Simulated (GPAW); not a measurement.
# Calculated records

```
! title: 1T-MgBr2 monolayer: simulated STM images
! method: GPAW, PAW setups; slab in vacuum (and 1 further level or step)
! program: GPAW 26.7.0
! settings of one run: mode pw, cutoff 400 eV, PBE, k mesh (9, 9), fermi-dirac smearing, smearing width 0.05 eV, nbands 200, dipole on, probe 4.8 Å, height 3 Å, vac 7 Å, STM (-1.5, 2) V
! cost: 3 runs, 3.2 min in all on 1 thread of AMD EPYC 9B45 (Zen 5), shared host (the runs of this entry)
! notes: The layer’s cell and atoms come from the relaxation; spin-orbit coupling and temperature are left out.
! work function, both faces (Fermi level placed in the gap by the smearing): 4.95 eV
! ionisation energy from the upper face (highest filled level on the mesh): 7.42 eV
! electron affinity from the upper face (lowest empty Kohn-Sham level on the mesh): 2.64 eV
! dipole along the normal: -2.5e-5 e Å, near the numerical noise
CELL_PARAMETERS angstrom
3.87810 0.00000 0.00000
-1.93905 3.35854 0.00000
0.00000 0.00000 17.01960
ATOMIC_POSITIONS crystal
Br 0.66667 0.33333 0.41129
Mg 0.00000 0.00000 0.50000
Br 0.33333 0.66667 0.58871
```

[Logs are printed without paths, hosts, clocks, repeated set-up lines and the standing remarks that a program may print on its own settings, such as how far it seeks lower states.]

[Hosts, paths, dates, database ids (printed as entryN), source tags and the programs' standing remarks are cut or masked in the printed files.]
